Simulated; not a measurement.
# Ge5H2 (hydrogen-terminated (110) film, 5 layers): band gap by G0W0 on PBEsol

How far does one-shot GW move the PBEsol gap of Ge5H2 (hydrogen-terminated (110) film, 5 layers)?

Calculated with an electronic-structure code; PBEsol, then G0W0 on it, plane waves, PAW.

### 1. The structure

The cell holds 14 atoms: 10 Ge and 4 H. Its edges and angles: a = 4.001 Å, b = 5.658 Å, c = 44.200 Å, α = 90.0°, β = 90.0°, γ = 90.0°. It derives from Ge. Vacuum lies along c.

Structure file:

```cif
data_structure
_symmetry_space_group_name_H-M 'P 1'
_symmetry_Int_Tables_number 1
_cell_length_a 4.0008
_cell_length_b 5.6580
_cell_length_c 44.2000
_cell_angle_alpha 90.000
_cell_angle_beta 90.000
_cell_angle_gamma 90.000
_cell_volume 1000.54
loop_
_atom_site_label
_atom_site_type_symbol
_atom_site_fract_x
_atom_site_fract_y
_atom_site_fract_z
_atom_site_occupancy
Ge1 Ge 0.00000 0.00294 0.41008 1
Ge2 Ge 0.00000 0.75003 0.45478 1
Ge3 Ge 0.50000 0.49997 0.45478 1
Ge4 Ge 0.50000 0.24706 0.41008 1
Ge5 Ge 0.00000 0.99978 0.50000 1
Ge6 Ge 0.00000 0.75003 0.54522 1
Ge7 Ge 0.50000 0.49997 0.54522 1
Ge8 Ge 0.50000 0.25022 0.50000 1
Ge9 Ge 0.00000 0.00294 0.58992 1
Ge10 Ge 0.50000 0.24706 0.58992 1
H11 H 0.00000 0.84368 0.38149 1
H12 H 0.50000 0.40632 0.38149 1
H13 H 0.00000 0.84368 0.61851 1
H14 H 0.50000 0.40632 0.61851 1
```

The structure was relaxed with PBEsol (ions only). The runs that relaxed it are not among those shown. The Coulomb interaction is cut off across the vacuum.

### 2. The PBEsol band structure

Levels along a band path, at the cheap level, show where the edges lie and whether the meshes to come will hold them.

This step: DFT, PBEsol, plane waves, PAW; PAW set soft_1.

input.yaml reads:

```yaml
crystal:
  lattice:
    - [4.000810168, 0.0, 0.0]
    - [0.0, 5.658, 0.0]
    - [0.0, 0.0, 44.2]
  atoms:
    - { symbol: Ge, position: [0.0, 0.0029421802, 0.4100844888] }
    - { symbol: Ge, position: [0.0, 0.7500327669, 0.4547781632] }
    - { symbol: Ge, position: [0.5, 0.4999672331, 0.4547781632] }
    - { symbol: Ge, position: [0.5, 0.2470578198, 0.4100844888] }
    - { symbol: Ge, position: [0.0, -0.0002244837, 0.5] }
    - { symbol: Ge, position: [0.0, 0.7500327669, 0.5452218368] }
    - { symbol: Ge, position: [0.5, 0.4999672331, 0.5452218368] }
    - { symbol: Ge, position: [0.5, 0.2502244837, 0.5] }
    - { symbol: Ge, position: [0.0, 0.0029421802, 0.5899155112] }
    - { symbol: Ge, position: [0.5, 0.2470578198, 0.5899155112] }
    - { symbol: H, position: [0.0, 0.8436833107, 0.381492143] }
    - { symbol: H, position: [0.5, 0.4063166893, 0.381492143] }
    - { symbol: H, position: [0.0, 0.8436833107, 0.618507857] }
    - { symbol: H, position: [0.5, 0.4063166893, 0.618507857] }
  periodic: [true, true, false]
kpoints:
  mp_grid: { grid: [6, 4, 1] }
  band_path:
    path: [[0, 0, 0], [0.5, 0, 0], [0.5, 0.5, 0], [0, 0.5, 0], [0, 0, 0]]
    npoints: 10
hamiltonian:
  xc: pbesol
  pseudopotentials: { kind: paw, paw: { folder: soft_1 }, xc_functional: pbe }
scf:
  occupations: { method: fermi_dirac, width: 0.02 }
  n_extra_bands: 8
output:
  eigenvalues: true
  write_density: true
  write_potential: true
  elf: true
  volumetric_format: npy
```

Launch:

```sh
$ dft run input.yaml --threads 3 --pin off --max-ram 92160MiB --backend cuda --events-out ev --progress --plain --runs-dir out --devices 1 --max-vram 13GiB
```

Numbers of over 12 decimals in the logs are rounded to 6 here.

The log of the run:

```text
scf.n_extra_bands = 8 over 72 filled bands (N_el = 144.0): the run solves 80 bands
GPUs: using 1 of 1 available (devices: 1).
Engine: dft, x86_64-unknown-linux-gnu
Pseudopotentials: kind: paw
Pseudopotential: Ge, paw, valence charge 14, recommended cutoff 420 eV (normal), soft_1/Ge.paw
Pseudopotential: H, paw, valence charge 1, recommended cutoff 420 eV (normal), soft_1/H.paw
Functional definition: PBEsol
  exchange = pbesol_x
  correlation = pbesol_c
device memory: the entry about to start is reckoned to put 7.8 GiB on a device that reports 59.8 GiB free (of which the cap on the GPU budget leaves the run 13.0 GiB)
GPU FFT provider: cuFFT
GPU libraries: cuBLAS 13.8.2, cuFFT 12.4.0, cuSOLVER 12.3.4
Crystal: 14 atoms, lattice volume = 1000.537 Å³
Basis set: ecut = 420 eV, 19689 PW (Γ)
Bands: 80, of which v1, the nominal top of the filled ones, is band 72 counted from 1 (71 counted from 0)
Symmetry: 8 space group operations
Space group: Pmma (ITA 51), of the structure as read, at distance tolerance 1.0e-4 Å
k-points: 12 of 24
Non-local potential: Ge, projectors of the file, l = 0: 2, l = 1: 2, l = 2: 3, l = 3: 1
Non-local potential: H, projectors of the file, l = 0: 2, l = 1: 1
PAW form: soft (Blöchl's): semilocal exchange-correlation on the pseudo side does not see the compensation charge
PAW frozen core: Ge, regenerated for the run's functional, and the local potential with it (the file was generated under x = pbe(κ = 0.804, μ = 0.219515), c = pbe(β = 0.066725))
PAW one-centre angular grid: Ge, 590 points (default); XC on 64 Gauss nodes
PAW one-centre angular grid: H, 110 points (default); XC on 64 Gauss nodes
Initial density: superposition of atomic densities (neutral atoms: chi_scale 0, normalization atom)
Initial wavefunctions: pseudopotential atomic-orbital guess
GPU buffer pool allocated for 324000 grid points (all kernels)
GPU transforms: local potential and band sums: pruned to the plane-wave sphere, on 27×40×300
Functional: x = pbesol(κ = 0.804, μ = 0.123457), c = pbesol(β = 0.046)
SCF iter   1: F=—  HF=-42597.656528 eV  |F-HF|=—  |Δ(HF+E_count)|=         —  Δρ=2.37e-2  dr2=4.68e0  ethr=3.10e-3  ⟨swp⟩=9.4  Hψ=4353  notcnv=0
preconditioner: auto → Resta (q_TF=auto, 1.975 Å⁻¹)  ε∞=1.4  [insulator: Δε(μ)=0.777 eV  Ē_g=21.055 eV  σ=0.020 eV  W_gap=1.00  n_scr=134 (ndim 8)  ℏωp=14.1 eV  f_vac=0.709  D(μ)=0.00/eV (n_scr^D=0)  ε∞_Penn≈1.4  vacuum switching on, ρ_ref=3.2e-2 e/Å³]
SCF iter   2: F=—  HF=-42596.665606 eV  |F-HF|=—  |Δ(HF+E_count)|=   9.91e-1  Δρ=1.08e-2  dr2=9.74e-1  ethr=3.10e-3  ⟨swp⟩=2.7  Hψ=1390  notcnv=0  defer=33
SCF iter   3: F=—  HF=-42596.551811 eV  |F-HF|=—  |Δ(HF+E_count)|=   1.14e-1  Δρ=2.44e-3  dr2=6.19e-1  ethr=6.77e-4  ⟨swp⟩=4.0  Hψ=1434  notcnv=0  defer=34
SCF iter   4: F=—  HF=-42596.460313 eV  |F-HF|=—  |Δ(HF+E_count)|=   9.15e-2  Δρ=1.19e-3  dr2=2.12e-2  ethr=4.30e-4  ⟨swp⟩=3.6  Hψ=1504  notcnv=0  defer=34
SCF iter   5: F=—  HF=-42596.459141 eV  |F-HF|=—  |Δ(HF+E_count)|=   1.17e-3  Δρ=4.51e-4  dr2=1.03e-3  ethr=1.47e-5  ⟨swp⟩=3.2  Hψ=1380  notcnv=0  defer=34
SCF iter   6: F=—  HF=-42596.459389 eV  |F-HF|=—  |Δ(HF+E_count)|=   2.49e-4  Δρ=8.44e-5  dr2=6.35e-5  ethr=7.13e-7  ⟨swp⟩=3.4  Hψ=1627  notcnv=0  defer=34
SCF iter   7: F=—  HF=-42596.459651 eV  |F-HF|=—  |Δ(HF+E_count)|=   2.61e-4  Δρ=2.22e-5  dr2=7.44e-6  ethr=4.41e-8  ⟨swp⟩=3.0  Hψ=1970  notcnv=0  defer=34
SCF iter   8: F=—  HF=-42596.459651 eV  |F-HF|=—  |Δ(HF+E_count)|=   6.91e-7  Δρ=8.91e-6  dr2=6.50e-7  ethr=5.17e-9  ⟨swp⟩=3.5  Hψ=2002  notcnv=0  defer=34
SCF iter   9: F=-42596.459652 eV  HF=-42596.459652 eV  |F-HF|=4.28e-8  |Δ(HF+E_count)|=   7.14e-7  Δρ=2.63e-6  dr2=5.59e-8  ethr=6.94e-11  ⟨swp⟩=15.0  Hψ=3914  notcnv=0
SCF 1 converged in 9 iterations: F = -42596.459652 eV  dr2 = 5.59e-8
  greatest PAW one-centre occupation: 0.998 electrons in one spin orbital (limit 2), on the Ge atom at site 8 (counted from 0), in its partial waves of l = 2
device memory: the entry about to start is reckoned to put 6.0 GiB on a device that reports 59.2 GiB free (of which the cap on the GPU budget leaves the run 12.9 GiB)
NSCF: frozen V_eff on 41 k-points
WARN: The output density's exchange-correlation potential varies sharply where the density is thin. Do not read a vacuum level from v_tot or v_xc, or from such a field of the output density. On a cell that repeats whose density bears no net charge and no dipole along the vacuum's axis use v_es (v_loc + v_h of the components); under efield.dipole_correction with no amplitude use v_es + v_field, which holds any externa [...]
SCF converged after 9 iterations
Free energy (F): -42596.459652 eV
Harris-Foulkes:  -42596.459652 eV  (|F-HF|=4.28e-8)
Internal energy: -42596.459652 eV  (E = F + TS)
E sigma→0 (E₀):  -42596.459652 eV
Fermi energy:    -3.936472 eV
--- Per-component energies (eV) ---
  E_band       = -3309.364807
  E_kinetic    = 979.294875
  E_local      = -658699.760415  (includes V_loc(G=0)·N_el)
  E_nonlocal   = 2201.589491
  E_hartree    = 327916.672362
  E_xc         = -742.913088
  E_vxc        = -693.309300  (∫ρ·V_xc dr)
  E_paw        = -19732.274642  (= ΣΔE_a)
  E_vpaw       = -2930.537882  (= ΣTr[D̂ρ^β])
  E_aug_tail   = -0.003409  (compensation charges beyond the density's cutoff)
  E_ewald      = 305471.755797
  E_core_change = 9.179378  (= ΣΔE_core)
  E_smearing   = -0.000000  (= −TS)
  E_closure    = -0.000000  (closes the sum)
  Σ components = -42596.459652   (vs F -42596.459652, Δ=0.00e0)
--- Band table (eV; the first three rows and the last of 12) ---
  k-point 0: bands = [... 68 lower, -5.3086, -4.9460, -4.8243, -4.2758, -3.2608, -3.1014, -2.7575, -2.5023, ... 4 higher]
  k-point 1: bands = [... 68 lower, -5.5051, -5.2932, -5.1145, -4.9793, -3.2161, -3.1592, -2.9755, -2.6297, ... 4 higher]
  k-point 2: bands = [... 68 lower, -5.7719, -5.6899, -5.6898, -5.5534, -3.5971, -3.2780, -2.7285, -2.7016, ... 4 higher]
  k-point 11: bands = [... 68 lower, -6.3626, -6.3626, -5.9448, -5.9448, -2.9816, -2.9816, -1.2926, -1.2926, ... 4 higher]
```

It took 14 s on 1 × NVIDIA H100 80GB HBM3 (shared by 6 runs) with 3 threads of AMD EPYC 7R13 (Zen 3), shared host; peak memory 1.4 GiB; 14 s of CPU time.

Numbers from this step:

| Item | Value |
| --- | --- |
| filled bands | 72 |
| gap | 0.6787 eV |
| valence top at | Γ |
| conduction bottom at | Y |
| least direct gap | 1.015 eV |
| cell height | 44.2 Å |
| thickness between outer atoms | 10.48 Å |
| ionisation potential (top face) | 4.276 eV |
| electron affinity (top face) | 3.597 eV |

The gap is indirect, with the least direct gap 0.34 eV higher.

Electronic bands along the path, in eV, zero at the top of the highest nominally filled band:

| point | band 69 | band 70 | band 71 | band 72 | band 73 | band 74 | band 75 | band 76 |
| --- | --- | --- | --- | --- | --- | --- | --- | --- |
| Γ | -1.03 | -0.67 | -0.55 | 0.00 | 1.02 | 1.17 | 1.52 | 1.77 |
| halfway | -2.26 | -2.23 | -1.69 | -1.15 | 1.44 | 1.64 | 2.20 | 2.58 |
| X | -2.80 | -2.80 | -2.00 | -2.00 | 1.26 | 1.26 | 1.46 | 1.46 |
| halfway | -2.39 | -2.39 | -2.00 | -2.00 | 1.68 | 1.68 | 1.74 | 1.74 |
| S | -2.09 | -2.09 | -1.67 | -1.67 | 1.29 | 1.29 | 2.98 | 2.98 |
| halfway | -1.64 | -1.64 | -1.61 | -1.56 | 2.03 | 2.09 | 2.17 | 2.52 |
| Y | -1.50 | -1.41 | -1.41 | -1.28 | 0.68 | 1.00 | 1.55 | 1.57 |
| halfway | -1.23 | -1.02 | -0.84 | -0.70 | 1.06 | 1.12 | 1.30 | 1.65 |
| Γ | -1.03 | -0.67 | -0.55 | 0.00 | 1.02 | 1.17 | 1.52 | 1.77 |

Valence density in the cb plane at fractional x = 0.000, with atoms of Ge and H within 0.2 Å of it. It is the smooth field of the valence electrons, not physical close to the nuclei.

Ten steps, logarithmic in the rise over the least value, from '0' (0 e/Å³) to '9' (36 e/Å³), each cell a mean:
```
00000000000000000000123785211111137852111111
00000000000000000001232332212222123321122221
00000000000000000001221111125763111111257631
00000000000000000000110000127984110001279841
00000000000000000000000000015763100000157621
00000000000000000000000000012321000000123210
00000000000000000000000000001110000000011100
00000000000000000000000000000000000000000000
00000000000000000000000000000000000000000000
00000000000000000000000000000000000000000000
00000000000000000000000000000000000000000000
00000000000000000000000110000000001100000000
00000000000000000000001221100000012210000000
00000000000000000000012564100000125641000001
00000000000000000000014897210000149962100011
```
Columns run along c (16.0 Å, from fractional 0.21 to 0.58 of the cell), rows up along b (5.7 Å). Atoms in or near the plane, at fractional coordinates: Ge at (0.41, 0.00), Ge at (0.45, 0.75), Ge at (0.50, 0.00), Ge at (0.55, 0.75), H at (0.38, 0.84).

Electrostatic potential energy in the cb plane at fractional x = 0.000, with atoms of Ge and H within 0.2 Å of it. With pseudopotentials it is smooth inside the atoms' cores, unlike the true potential.

Values in eV, 8 rows by 16 columns, each cell a mean:
```
-16 -15 -13 -25 -16 -15 -13 -25 -19  -4   0   0   0   0   0   0
-13 -24 -17  -9 -13 -24 -17  -8 -14  -6   0   0   0   0   0   0
 -9 -25 -14  -2  -9 -25 -14  -1  -1  -1   0   0   0   0   0   0
 -3  -8  -4  -1  -3  -8  -4  -1   0   0   0   0   0   0   0   0
 -1  -1  -1  -1  -1  -1  -1  -1   0   0   0   0   0   0   0   0
 -1  -1  -1  -2  -1  -1  -1  -2  -1   0   0   0   0   0   0   0
 -6  -1  -4 -14  -6  -1  -4 -15  -6  -1   0   0   0   0   0   0
-17  -2 -11 -24 -16  -2 -12 -24 -15  -1   0   0   0   0   0   0
```
Columns run along c (16.0 Å, from fractional 0.42 to 0.79 of the cell; values clipped at the 3rd and 97th percentile), rows up along b (5.7 Å). Atoms in or near the plane, at fractional coordinates: Ge at (0.45, 0.75), Ge at (0.50, 0.00), Ge at (0.55, 0.75), Ge at (0.59, 0.00), H at (0.62, 0.84).

(Continued in part 2 of 2.)

[Paths, hosts, dates, memory and timing lines, banners, echoed tables and standing remarks are left out of the program output.]

[Logs are printed without paths, hosts, clocks, repeated set-up lines and the standing remarks that a program may print on its own settings, such as how far it seeks lower states.]

[Runs of the session that timed out or met a known fault of the program may be left out.]

[Cells called generated may have been cut or substituted from an entry of the Crystallography Open Database or the Materials Project.]

[Hosts, paths, dates, database ids (printed as entryN), source tags and the programs' standing remarks are cut or masked in the printed files.]
